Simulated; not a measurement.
## RbPt (built on the sites of a database entry of LiPt): phonon inputs changed

Which inputs matter for the phonons of RbPt (built on the sites of a database entry of LiPt), and which break the run?

Method: DFT PBEsol, scalar-relativistic, plane waves, PAW.

The structure was built from a prototype and need not be the compound's stable phase.

**1. Starting point**

The structure is hexagonal, space group P-6m2 (No. 187). Conventional cell: a = 3.042 Å, b = 3.042 Å, c = 5.426 Å, α = 90.00°, β = 90.00°, γ = 120.00°. Nearest to Rb lie 6 Rb at 3.04 Å and 6 Pt at 3.23 Å. Pt has 6 Pt at 3.04 Å and 6 Rb at 3.23 Å nearest. Farther neighbours are not listed.

**2. Zone-centre response**

The cell comes from relaxations at this level that are not shown. The zone centre comes first: it holds the modes that light can see, as far as symmetry allows. No field response is asked, since the mesh shows no gap.

input.yaml reads:

```yaml
crystal:
  lattice:
    - [3.0415158778, 0.0, 0.0]
    - [-1.5207579389, 2.6340300162, 0.0]
    - [0.0, 0.0, 5.4261023102]
  atoms:
    - { symbol: Rb, position: [0.0, 0.0, 0.5] }
    - { symbol: Pt, position: [0.6666666667, 0.3333333333, 0.0] }
kpoints:
  mp_grid: { grid: [15, 15, 8] }
hamiltonian:
  xc: pbesol
scf:
  occupations: { method: methfessel_paxton, width: 0.2 }
output:
  eigenvalues: true
phonons:
  method: dfpt
```

Launch:

```
$ dft run input.yaml --threads 8 --pin off --max-ram 14336MiB --backend cpu --events-out ev --progress --plain --runs-dir out
```

Numbers of over 12 decimals in the logs are rounded to 6 here.

Output:

```text
zone centre: on kpoints.mp_grid the ground state, and the responses unless they are solved on pairs of k-points, stand on 320 of the mesh's 1800 k-points, reduced under 4 symmetry operations, with k and −k counted as one. Each operation leaves every solved displacement unchanged or reverses it
Engine: dft, x86_64-unknown-linux-gnu
Pseudopotentials: kind: paw
Pseudopotential: Rb, paw, valence charge 9, recommended cutoff 420 eV (normal), Rb.paw
Pseudopotential: Pt, paw, valence charge 18, recommended cutoff 420 eV (normal), Pt.paw
Functional definition: PBEsol
  exchange = pbesol_x
  correlation = pbesol_c
Crystal: 2 atoms, lattice volume = 43.471 Å³
Basis set: ecut = 420 eV, 859 PW (Γ), exchange–correlation on 48×48×80 points (8 copies of the dense FFT grid, shifted against one another)
Bands: 18, of which v1, the nominal top of the filled ones, is band 14 counted from 1 (13 counted from 0)
Symmetry: 12 space group operations
k-points: 320 of 1800 (irreducible under 4 space group operations, time reversal used)
Non-local potential: Rb, projectors of the file, l = 0: 3, l = 1: 2, l = 2: 2
Non-local potential: Pt, projectors of the file, l = 0: 3, l = 1: 2, l = 2: 2, l = 3: 1
PAW form: soft (Blöchl's): semilocal exchange-correlation on the pseudo side does not see the compensation charge
PAW frozen core: Rb, regenerated for the run's functional, and the local potential with it (the file was generated under x = pbe(κ = 0.804, μ = 0.219515), c = pbe(β = 0.066725))
PAW frozen core: Pt, regenerated for the run's functional, and the local potential with it (the file was generated under x = pbe(κ = 0.804, μ = 0.219515), c = pbe(β = 0.066725))
PAW one-centre angular grid: Rb, 110 points (default); XC on 64 Gauss nodes
PAW one-centre angular grid: Pt, 590 points (default); XC on 64 Gauss nodes
Initial density: superposition of atomic densities (neutral atoms: chi_scale 0, normalization atom), corrected by the library's trained network
Initial wavefunctions: pseudopotential atomic-orbital guess
Functional: x = pbesol(κ = 0.804, μ = 0.123457), c = pbesol(β = 0.046)
SCF iter   1: F=—  HF=-15599.773158 eV  |F-HF|=—  |Δ(HF+E_count)|=         —  Δρ=4.88e-3  dr2=5.23e-3  ethr=1.77e-3  ⟨swp⟩=5.6  Hψ=30040  notcnv=0
preconditioner: auto → Kerker (q_TF=auto, 2.520 Å⁻¹)  [metal: Δε(μ)=0.012 eV  Ē_g=10.036 eV  σ=0.200 eV  W_gap=0.05  n_scr=10 (ndim 8)  ℏωp=23.2 eV  f_vac=0.000  D(μ)=1.20/eV (n_scr^D=2)]
SCF iter   2: F=—  HF=-15599.773390 eV  |F-HF|=—  |Δ(HF+E_count)|=   2.31e-4  S|Δr|=    0.00e0  Δρ=2.79e-3  dr2=2.64e-3  ethr=1.94e-5  ⟨swp⟩=2.3  Hψ=10653  notcnv=0
SCF iter   3: F=—  HF=-15599.773024 eV  |F-HF|=—  |Δ(HF+E_count)|=   3.66e-4  S|Δr|=    0.00e0  Δρ=1.26e-3  dr2=8.20e-4  ethr=9.79e-6  ⟨swp⟩=2.1  Hψ=8313  notcnv=0
SCF iter   4: F=—  HF=-15599.772881 eV  |F-HF|=—  |Δ(HF+E_count)|=   1.42e-4  S|Δr|=    0.00e0  Δρ=3.73e-4  dr2=8.25e-5  ethr=3.04e-6  ⟨swp⟩=2.1  Hψ=7216  notcnv=0
SCF iter   5: F=—  HF=-15599.772876 eV  |F-HF|=—  |Δ(HF+E_count)|=   5.51e-6  S|Δr|=    0.00e0  Δρ=1.82e-4  dr2=4.18e-5  ethr=3.05e-7  ⟨swp⟩=2.0  Hψ=7350  notcnv=0
SCF iter   6: F=—  HF=-15599.772869 eV  |F-HF|=—  |Δ(HF+E_count)|=   6.58e-6  S|Δr|=    0.00e0  Δρ=9.40e-5  dr2=1.18e-5  ethr=1.55e-7  ⟨swp⟩=1.0  Hψ=5688  notcnv=0
SCF iter   7: F=—  HF=-15599.772867 eV  |F-HF|=—  |Δ(HF+E_count)|=   2.03e-6  S|Δr|=    0.00e0  Δρ=3.56e-5  dr2=1.86e-6  ethr=4.36e-8  ⟨swp⟩=1.0  Hψ=5695  notcnv=0
SCF iter   8: F=—  HF=-15599.772865 eV  |F-HF|=—  |Δ(HF+E_count)|=   1.95e-6  S|Δr|=    0.00e0  Δρ=8.86e-6  dr2=1.06e-7  ethr=6.89e-9  ⟨swp⟩=1.7  Hψ=6373  notcnv=0
SCF iter   9: F=—  HF=-15599.772865 eV  |F-HF|=—  |Δ(HF+E_count)|=   1.45e-8  S|Δr|=    0.00e0  Δρ=1.44e-6  dr2=7.45e-10  ethr=3.93e-10  ⟨swp⟩=2.2  Hψ=7783  notcnv=0
SCF iter  10: F=—  HF=-15599.772865 eV  |F-HF|=—  |Δ(HF+E_count)|=  5.07e-10  S|Δr|=    0.00e0  Δρ=3.23e-7  dr2=5.55e-11  ethr=2.76e-12  ⟨swp⟩=2.1  Hψ=8963  notcnv=0
SCF iter  11: F=-15599.772865 eV  HF=-15599.772865 eV  |F-HF|=5.46e-12  |Δ(HF+E_count)|=    0.00e0  S|Δr|=    0.00e0  Δρ=8.21e-8  dr2=3.33e-12  ethr=1.00e-12  ⟨swp⟩=7.1  Hψ=26902  notcnv=0
SCF 1 converged in 11 iterations: F = -15599.772865 eV  dr2 = 3.33e-12
  greatest PAW one-centre occupation: 1.000 electrons in one spin orbital (limit 2), on the Pt atom at site 1 (counted from 0), in its partial waves of l = 0
DFPT response loops at Γ: preconditioner auto → Kerker (q_TF=auto, 2.520 Å⁻¹) (partly filled bands, converged f_vac=0.000); β = 1.00, the filter's whole step (`scf.mixing.beta` (0.50) is not read by the response loops under this deck's `scf.mixing.preconditioner`; to damp them name `kerker` or `kerker_dos`, under which they read `scf.mixing.beta`, and type it under 1.00, their step now; both keys bind the ground state too); Broyden in place of MSR1
SCF converged after 11 iterations
Stability not checked: this state was not tested for a lower state beside it, because cold or Methfessel-Paxton smearing, or corrected tetrahedra, fill the levels in a way that the test cannot read (fill_not_monotonic; see scf.lower_state_search)
Free energy (F): -15599.772865 eV
Harris-Foulkes:  -15599.772865 eV  (|F-HF|=5.46e-12)
Internal energy: -15599.767923 eV  (E = F + TS)
E sigma→0 (E₀):  -15599.771630 eV
Entropy (-TS):   -0.004942 eV (-2.471 meV/atom)
Fermi energy:    13.993796 eV
--- Per-component energies (eV) ---
  E_band       = -288.623041
  E_kinetic    = 833.973321
  E_local      = -2730.870845  (includes V_loc(G=0)·N_el)
  E_nonlocal   = 379.262736
  E_hartree    = 999.532164
  E_xc         = -390.257817
  E_vxc        = -439.617320  (∫ρ·V_xc dr)
  E_paw        = -11886.241001  (= ΣΔE_a)
  E_vpaw       = -330.435418  (= ΣTr[D̂ρ^β])
  E_aug_tail   = 0.000183  (compensation charges beyond the density's cutoff)
  E_ewald      = -2805.577316
  E_core_change = 0.410652  (= ΣΔE_core)
  E_smearing   = -0.004942  (= −TS)
  E_closure    = -0.000000  (closes the sum)
  Σ components = -15599.772865   (vs F -15599.772865, Δ=0.00e0)
--- Band table (eV; the first three rows and the last of 320) ---
  k-point 0: bands = [... 10 lower, 11.7515, 11.7515, 12.9783, 12.9783, 15.9231, 16.8307, 19.7450, 19.7450]
  k-point 1: bands = [... 10 lower, 11.7484, 11.7484, 12.9785, 12.9785, 15.6502, 16.7118, 19.7707, 19.7707]
  k-point 2: bands = [... 10 lower, 11.7410, 11.7410, 12.9787, 12.9787, 14.8507, 16.5608, 19.8355, 19.8355]
  k-point 319: bands = [... 10 lower, 11.4468, 11.7500, 12.2333, 14.8592, 17.1458, 18.3321, 18.8282, 19.5220]
--- Phonons (Γ-DFPT): 4 representative perturbations + reference, on 320 of 1800 k-points (Σ response iterations 12) ---
  k mesh reduced under 4 symmetry operations, with k and −k counted as one. Each operation leaves every solved displacement unchanged or reverses it
  ASR residual: 9.884e-5 → 0.000e0 eV/Å²; symmetrization residual: 3.315e-5 eV/Å²
  ASR residual per site (eV/Å²): 9.88e-5 5.77e-5
  Γ frequencies (cm⁻¹): 0.00 0.00 0.00 36.09 36.09 133.08
  non-analytic LO–TO correction: not included (Born effective charges unavailable; polar crystals: no LO–TO splitting at Γ)
```

The job ended after 8.7 s (8 threads of Intel Xeon 6975P-C (Granite Rapids), shared host; peak memory 0.97 GiB).

Numbers from this step:

* volume per atom: 21.74 Å³
* gap on the k-mesh: 0 eV
* sum-rule residual before enforcement: 9.88e-5 eV/Å²
* point group: -6m2
* highest optical mode at the zone centre (no LO-TO term): 133.1 cm⁻¹
* lowest optical zone-centre mode: 36.09 cm⁻¹

Patterns of degenerate modes are one choice out of their space. The modes at Γ (shares of kinetic energy by element, %):

| mode | frequency (cm⁻¹) | symmetry | Rb % | Pt % |
| --- | --- | --- | --- | --- |
| 1 | 0.0 | acoustic | 30 | 70 |
| 2 | 0.0 | acoustic | 30 | 70 |
| 3 | 0.0 | acoustic | 30 | 70 |
| 4 | 36.1 | E' | 70 | 30 |
| 5 | 36.1 | E' | 70 | 30 |
| 6 | 133.1 | A2'' | 70 | 30 |

Displacements in mode 5 (36.1 cm⁻¹), the largest set to 1:
```
Rb1  0.00  1.00  0.00
Pt2  0.00 -0.44  0.00
```

Displacements in mode 6 (133.1 cm⁻¹), the largest set to 1:
```
Rb1  0.00  0.00  1.00
Pt2  0.00  0.00 -0.44
```

Before it was imposed, the acoustic sum rule was missed by 9.9e-5 eV/Å². Small misses are needed for a sound result but don't prove that mesh and cutoff are converged. The lowest optical mode is real, 36.1 cm⁻¹.

**3. Phonons on a q mesh**

Stability and thermal properties need the whole zone. Linear response on a 3×3×2 q mesh gives force constants as far as a supercell of that size would.

input.yaml, the sections that differ from step 2:

```yaml
phonons:
  method: dfpt
  qmesh: [3, 3, 2]
  temperatures: { t_max: 1000, t_step: 50 }
  qpath:
    path:
      - [[0.0, 0.0, 0.0], [0.5, 0.0, 0.0], [0.33333333, 0.33333333, 0.0], [0.0, 0.0, 0.0], [0.0, 0.0, 0.5], [0.5, 0.0, 0.5], [0.33333333, 0.33333333, 0.5], [0.0, 0.0, 0.5]]
      - [[0.5, 0.0, 0.5], [0.5, 0.0, 0.0]]
      - [[0.33333333, 0.33333333, 0.5], [0.33333333, 0.33333333, 0.0]]
    npoints: 10
# crystal, kpoints, hamiltonian, scf, output: as in step 2
```

Output:

```text
[...]
Crystal: 2 atoms, lattice volume = 43.471 Å³
Basis set: ecut = 420 eV, 859 PW (Γ), exchange–correlation on 48×48×80 points (8 copies of the dense FFT grid, shifted against one another)
Bands: 18, of which v1, the nominal top of the filled ones, is band 14 counted from 1 (13 counted from 0)
[... 1 set-up line as in the run before ...]
k-points: 135 of 1800 (time reversal used)
[...]
SCF iter   1: F=—  HF=-15599.773188 eV  |F-HF|=—  |Δ(HF+E_count)|=         —  Δρ=4.88e-3  dr2=5.23e-3  ethr=1.77e-3  ⟨swp⟩=5.6  Hψ=12660  notcnv=0
[...]
SCF iter  11: F=-15599.772865 eV  HF=-15599.772865 eV  |F-HF|=3.64e-12  |Δ(HF+E_count)|=  3.64e-12  S|Δr|=    0.00e0  Δρ=8.24e-8  dr2=3.34e-12  ethr=1.00e-12  ⟨swp⟩=7.0  Hψ=11336  notcnv=0
SCF 1 converged in 11 iterations: F = -15599.772865 eV  dr2 = 3.34e-12
[...]
phonons: the bands overlap, so this run is a metal and interpolates without the dipole-dipole term. If the crystal is really an insulator or semiconductor, its LO-TO splitting is missing
NSCF: frozen V_eff on 135 k-points
WARN: eigensolver did not converge in 4 slots of this pass, the one above among them; of largest residual over every band (k=25): 1 band(s) unlocked (lowest unlocked band 17, counted from 0; max residual 1.23e-5 eV among the unlocked bands, 1.23e-5 eV over every band); of lowest unlocked band (k=25): band 17
[...]
DFPT response loops at q = (0, 0, 0) (fractional): preconditioner auto → Kerker (q_TF=auto, 2.520 Å⁻¹) (partly filled bands, converged f_vac=0.000); β = 1.00, the filter's whole step (`scf.mixing.beta` (0.50) is not read by the response loops under this deck's `scf.mixing.preconditioner`; to damp them name `kerker` or `kerker_dos`, under which they read `scf.mixing.beta`, and type it under 1.00, their step now; both keys bind the ground state too); Broyden in place of MSR1
[...]
SCF converged after 11 iterations
[...]
Free energy (F): -15599.772865 eV
[...]
Internal energy: -15599.767923 eV  (E = F + TS)
E sigma→0 (E₀):  -15599.771630 eV
Entropy (-TS):   -0.004942 eV (-2.471 meV/atom)
Fermi energy:    13.993796 eV
[...]
--- Band table (eV; the first three rows and the last of 135) ---
  k-point 0: bands = [... 10 lower, 11.7515, 11.7515, 12.9783, 12.9783, 15.9231, 16.8307, 19.7450, 19.7450]
  k-point 1: bands = [... 10 lower, 11.7484, 11.7484, 12.9785, 12.9785, 15.6502, 16.7118, 19.7707, 19.7707]
  k-point 2: bands = [... 10 lower, 11.7410, 11.7410, 12.9787, 12.9787, 14.8507, 16.5608, 19.8355, 19.8355]
  k-point 134: bands = [... 10 lower, 11.4124, 11.5349, 11.7112, 15.9784, 16.5352, 18.6569, 19.6492, 20.3659]
--- Phonons (Γ-DFPT): 4 representative perturbations + reference (Σ response iterations 12) ---
  ASR residual: 9.029e-5 → 0.000e0 eV/Å²; symmetrization residual: 3.561e-5 eV/Å²
  ASR residual per site (eV/Å²): 9.03e-5 2.26e-5
  Γ frequencies (cm⁻¹): 0.00 0.00 0.00 36.09 36.09 133.08
--- Phonons (arbitrary-q DFPT): 6 irreducible q on the 3×3×2 mesh ---
  q = [0.0000, 0.0000, 0.0000] (star 1, of the zone-centre solve; hermiticity 1.84e-5, symmetrization 2.29e-12): -0.00 -0.00 0.00 36.09 36.09 133.08
  q = [0.0000, 0.0000, -0.5000] (star 1, 4 solved perturbations in 910 linear systems a pass and spin channel, the states on 320 of 1800 k-point pairs; hermiticity 1.60e-12, symmetrization 1.68e-12): 19.62 19.62 32.02 32.02 93.13 121.29
  q = [0.0000, 0.3333, 0.0000] (star 6, 6 solved perturbations on 600 of 1800 k-point pairs; hermiticity 6.79e-6, symmetrization 1.28e-14): 19.98 23.71 37.60 94.58 113.27 180.72
[...]
sum rule: each row above includes the acoustic sum rule's correction from the zone centre's row sums; it moved no ω² by more than (0.54 cm⁻¹)²
  mesh force constants: q→R imaginary residual 1.74e-16; ASR residual 9.029e-5 → 0.000e0 eV/Å²; symmetrization residual 6.217e-15 eV/Å²
  interpolated dispersion: 93 rows × 6 modes
  density of states and harmonic sums: on the 24×24×12 q-mesh, interpolated from the force constants of a 3×3×2 supercell (no non-analytic term)
  largest difference from the sums on the solved wave vectors: F 8.31e-3 eV, S 1.05e-5 and C_V 5.37e-6 eV/K
  zero-point energy: 0.028970 eV/cell   skipped modes (ω ≤ 0): 389, of them read as no rigid motion or as one in doubt: 386 (9.692e-1 modes/cell left out, lowest -67.36 cm⁻¹)   left out of the sums: 1.62e-1 of the cell's modes: C_V's classical limit lies that fraction below 3 k_B per atom; for a crystal, a wire or a layer, F and S can be off by more, and a phonons.interpolated_qmesh denser along its periods is the remedy for the sampling
```

The job ended after 56 s (8 threads; peak memory 1.4 GiB).

This step gave:

| Property | Result |
| --- | --- |
| sum-rule residual before enforcement | 9.03e-5 eV/Å² |
| lowest frequency on the path | -67.36 cm⁻¹ |
| highest frequency on the path or at a solved wavevector | 207.6 cm⁻¹ |
| lowest mode on the q mesh (acoustic modes at Γ apart) | -67.36 cm⁻¹ |

Frequencies (cm⁻¹) solved at each irreducible wavevector; negative means imaginary. Frequencies by wavevector, by row:

| q in reciprocal lattice units | star | mode 1 | mode 2 | mode 3 | mode 4 | mode 5 | mode 6 |
| --- | --- | --- | --- | --- | --- | --- | --- |
| 0 0 0 | 1 | 0 | 0 | 0 | 36.1 | 36.1 | 133.1 |
| 0 0 -0.5 | 1 | 19.6 | 19.6 | 32 | 32 | 93.1 | 121.3 |
| 0 0.3333 0 | 6 | 20 | 23.7 | 37.6 | 94.6 | 113.3 | 180.7 |
| 0 0.3333 -0.5 | 6 | -44.6 | 29.9 | 91.9 | 93.3 | 96.9 | 180.9 |
| 0.3333 0.3333 0 | 2 | -26 | -16.1 | 39 | 105.4 | 173.4 | 173.5 |
| 0.3333 0.3333 -0.5 | 2 | -67.4 | -20.8 | 79.7 | 98.3 | 172.4 | 176.4 |

Symmetry leaves 6 wavevectors to solve. The lowest mode among them, the acoustic zeros apart, lies at q = (0.333, 0.333, -0.5) and is imaginary, 67.4i cm⁻¹, so the energy falls along it.

**4. Test: a path without a q mesh**

The change under test: a path without a q mesh. Against the base run the input also has a cap on SCF iterations.

input.yaml, the sections that differ from step 3:

```yaml
scf:
  occupations: { method: methfessel_paxton, width: 0.2 }
  max_iter: 70
phonons:
  method: dfpt
  qpath: { path: [[0, 0, 0], [0.5, 0, 0]], npoints: 10 }
# crystal, kpoints, hamiltonian, output: as in step 3
```

Output:

```text
Error: invalid value for `phonons.qpath`: set with method: dfpt but no qmesh — the dispersion is interpolated from the force constants that qmesh's solves give; without qmesh the run has at most the zone centre's force constants, and it interpolates nothing from them; set qmesh ([4, 4, 4], say), the mesh of wave vectors that is solved, alongside qpath
```

Run time: 0.02 s. Hardware: 8 threads; peak memory 0.041 GiB.

The program refused the input before any cycle.

The program's message: “Error: invalid value for `phonons.qpath`: set with method: dfpt but no qmesh — the dispersion is interpolated from the force constants that qmesh's solves give; without qmesh the run has at most the z …”

The fault put into the input: a path without a q mesh.

**5. Summary of results**

```yaml
highest_optical_mode_at_the_zone_centre_no_lo_to_term_base: 133 cm⁻¹
lowest_optical_zone_centre_mode_base: 36.1 cm⁻¹
```

With a path without a q mesh the run was refused at the start: a path without a q mesh. The base run itself has imaginary modes: it ran to its end, but the structure is not a minimum. With no gap, or one that is small against the smearing, the frequencies hang on the k mesh and the smearing, most of all near Kohn anomalies. The phonon runs are without spin polarisation, although the cell has an odd electron count. Spin-orbit coupling is left out, which can matter for the heavy elements here. A phonon run warned that its eigensolver left some bands unconverged in a pass. The starting cell was built on a prototype and not taken from a measurement, so the phase need not exist. These are harmonic frequencies at zero temperature: anharmonic shifts, linewidths and thermal expansion are left out.

[Logs are printed without paths, hosts, clocks, repeated set-up lines and the standing remarks that a program may print on its own settings, such as how far it seeks lower states.]

[Hosts, paths, dates, database ids (printed as entryN), source tags and the programs' standing remarks are cut or masked in the printed files.]
